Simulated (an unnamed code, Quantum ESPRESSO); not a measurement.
# Thickness dependence of 1T-ZrSe2, part 8 of 9

What does each added layer of 1T-ZrSe2 bring in screening, and what does it do to the gap?

Quantum ESPRESSO 7.5; plane-wave DFT, LDA, GBRV ultrasoft pseudopotentials; geometry by the unnamed code with PAW datasets.

So far. Step 13 (Electrostatic potential, 2 layers): The slope in the vacuum is 0.100 eV/Å for an applied 0.10 V/Å, as it should be. Step 14 (Band structure, 2 layers: no field): Along this path the valence top lies at Γ and the conduction bottom at M.

## 19. Ground state, 3 layers: field 0.1 V/Å

Contents of n3.f1.in:

```
&control
  prefix = 'n3.f1'
  outdir = './out'
  pseudo_dir = './pseudo'
  calculation = 'scf'
  tprnfor = .true.
  tefield = .true.
  dipfield = .true.
/
&system
  ibrav = 0
  nat = 9
  ntyp = 2
  ecutwfc = 40
  ecutrho = 200
  occupations = 'smearing'
  smearing = 'fd'
  degauss = 0.004
  edir = 3
  emaxpos = 0.97
  eopreg = 0.04
  eamp = 0.00194469
  nbnd = 40
/
&electrons
  conv_thr = 1e-09
  mixing_beta = 0.4
  electron_maxstep = 120
  mixing_mode = 'plain'
  startingpot = 'file'
/
ATOMIC_SPECIES
  Se  78.9710  se_lda_v1.uspp.F.UPF
  Zr  91.2240  zr_lda_v1.uspp.F.UPF
CELL_PARAMETERS angstrom
  3.74985633072178 0.00000000000000 -0.00000000000000
  -1.87492816536089 3.24747084294697 0.00000000000000
  -0.00000000000000 -0.00000000000000 33.99003849850000
ATOMIC_POSITIONS crystal
  Se  0.666666666667 0.333333333333 0.275519734785
  Zr  0.000000000000 0.000000000000 0.322444717810
  Se  0.333333333333 0.666666666667 0.369260265038
  Se  0.666666666667 0.333333333333 0.453156484934
  Zr  -0.000000000000 0.000000000000 0.499966261222
  Se  0.333333333333 0.666666666667 0.546775842748
  Se  0.666666666667 0.333333333333 0.630774056319
  Zr  -0.000000000000 0.000000000000 0.677589048574
  Se  0.333333333333 0.666666666667 0.724513588572
K_POINTS automatic
  6 6 1 0 0 0
```

The run is started by

```console
cp -r out/n3.f0.save out/n3.f1.save
OMP_NUM_THREADS=1 mpirun -n 4 pw.x -nk 2 -in n3.f1.in > n3.f1.out
```

Log:

```text
[banner, memory and clock lines left out]
Program PWSCF v.7.5 starts
[...]
number of electrons       =        72.00
     number of Kohn-Sham states=           40
     kinetic-energy cutoff     =      40.0000  Ry
     charge density cutoff     =     200.0000  Ry
[...]
number of k points=    20  Fermi-Dirac smearing, width (Ry)=  0.0040
[...]
Dense  grid:   133249 G-vectors     FFT dimensions: (  32,  32, 300)
[...]
The initial density is read from file :
[...]
negative rho (up, down):  1.853E-01 0.000E+00
[...]
Starting wfcs are   63 randomized atomic wfcs
[...]
negative rho (up, down):  1.851E-01 0.000E+00
[...]
estimated scf accuracy    <       1.21652573 Ry
[...]
negative rho (up, down):  1.847E-01 0.000E+00
[...]
estimated scf accuracy    <    2688.59567199 Ry
[...]
negative rho (up, down):  1.846E-01 0.000E+00
[...]
estimated scf accuracy    <      26.38995420 Ry
[...]
negative rho (up, down):  1.847E-01 0.000E+00
[...]
estimated scf accuracy    <       0.07627874 Ry
[...]
negative rho (up, down):  1.847E-01 0.000E+00
[...]
estimated scf accuracy    <       0.05847936 Ry
[...]
negative rho (up, down):  1.848E-01 0.000E+00
[...]
estimated scf accuracy    <       0.04114285 Ry
[...]
negative rho (up, down):  1.848E-01 0.000E+00
[...]
estimated scf accuracy    <       0.03399586 Ry
[...]
negative rho (up, down):  1.849E-01 0.000E+00
[...]
estimated scf accuracy    <       0.02479631 Ry
[...]
negative rho (up, down):  1.849E-01 0.000E+00
[...]
estimated scf accuracy    <       0.01853876 Ry
[...]
negative rho (up, down):  1.850E-01 0.000E+00
[...]
estimated scf accuracy    <       0.01480497 Ry
[...]
negative rho (up, down):  1.851E-01 0.000E+00
[...]
estimated scf accuracy    <       0.00207308 Ry
[...]
negative rho (up, down):  1.852E-01 0.000E+00
[...]
estimated scf accuracy    <       0.00107868 Ry
[...]
negative rho (up, down):  1.852E-01 0.000E+00
[...]
estimated scf accuracy    <       0.00029024 Ry
[...]
negative rho (up, down):  1.853E-01 0.000E+00
[...]
estimated scf accuracy    <       0.00002223 Ry
[...]
negative rho (up, down):  1.853E-01 0.000E+00
[...]
estimated scf accuracy    <       0.00002600 Ry
[...]
negative rho (up, down):  1.853E-01 0.000E+00
[...]
estimated scf accuracy    <       0.00000503 Ry
[...]
negative rho (up, down):  1.853E-01 0.000E+00
[...]
estimated scf accuracy    <       0.00000011 Ry
[...]
negative rho (up, down):  1.853E-01 0.000E+00
[...]
estimated scf accuracy    <       0.00000016 Ry
[...]
negative rho (up, down):  1.853E-01 0.000E+00
[...]
estimated scf accuracy    <       0.00000004 Ry
[...]
negative rho (up, down):  1.853E-01 0.000E+00
[...]
estimated scf accuracy    <       0.00000002 Ry
[...]
negative rho (up, down):  1.853E-01 0.000E+00
[...]
estimated scf accuracy    <          2.0E-09 Ry
[...]
negative rho (up, down):  1.853E-01 0.000E+00
[...]
estimated scf accuracy    <          1.5E-09 Ry
[...]
negative rho (up, down):  1.853E-01 0.000E+00
[...]
Computed dipole along edir(3) :
        Dipole                0.2168 Ry au,          0.5511 Debye
        Dipole field          0.0010 Ry au,
        E field amplitude [Ha a.u.]:  1.9447E-03
        Potential amp.        0.1195 Ry
        Total length         61.6626 bohr
[...]
the Fermi energy is     1.5287 ev
!    total energy              =    -557.88710051 Ry
     estimated scf accuracy    <          4.0E-10 Ry
     smearing contrib. (-TS)   =      -0.00082228 Ry
     internal energy E=F+TS    =    -557.88627823 Ry
[...]
one-electron contribution =   -3852.79090732 Ry
     hartree contribution      =    1935.95808867 Ry
     xc contribution           =    -228.88199184 Ry
     ewald contribution        =    1587.82916410 Ry
     electric field correction =      -0.00063182 Ry
     convergence has been achieved in  23 iterations
     negative rho (up, down):  1.853E-01 0.000E+00
[...]
Total force =     0.034689     Total SCF correction =     0.000084
[...]
```

Numbers from this step:

* free energy: -7590.4407 eV
* energy at zero smearing: -7590.4351 eV
* Fermi energy: 1.529 eV
* dipole along the normal: 0.1147 e·Å
* valence top, on the run's zero: 1.462 eV
* conduction bottom, on the run's zero: 1.620 eV
* gap by band count: 0.1579 eV

## 20. Potential by pp.x, 3 layers

Contents of n3.f1.pot.in:

```
&inputpp
  prefix = 'n3.f1'
  outdir = './out'
  filplot = 'n3.f1.pot.dat'
  plot_num = 11
/
```

The run is started by

```console
OMP_NUM_THREADS=1 mpirun -n 4 pp.x -in n3.f1.pot.in > n3.f1.pot.out
```

This step gave:

| Property | Result |
| --- | --- |
| slope of the potential above | 0.1000 eV/Å |
| upper vacuum line continued to the top atoms, over the valence top | 5.616 eV |
| slope of the potential below | 0.09999 eV/Å |
| lower vacuum line continued to the bottom atoms, over the valence top | 5.795 eV |

The slope in the vacuum is 0.100 eV/Å for an applied 0.10 V/Å, as it should be.

(Part 8 of 9 ends here.)

[Logs are printed without paths, hosts, clocks, repeated set-up lines and the standing remarks that a program may print on its own settings, such as how far it seeks lower states.]

[Hosts, paths, dates, database ids (printed as entryN), source tags and the programs' standing remarks are cut or masked in the printed files.]

[Maps of the electrostatic potential energy from the unnamed code leave out the sawtooth potential of an applied field or a dipole correction, so their vacuum need not be flat; planar profiles and work functions include it.]
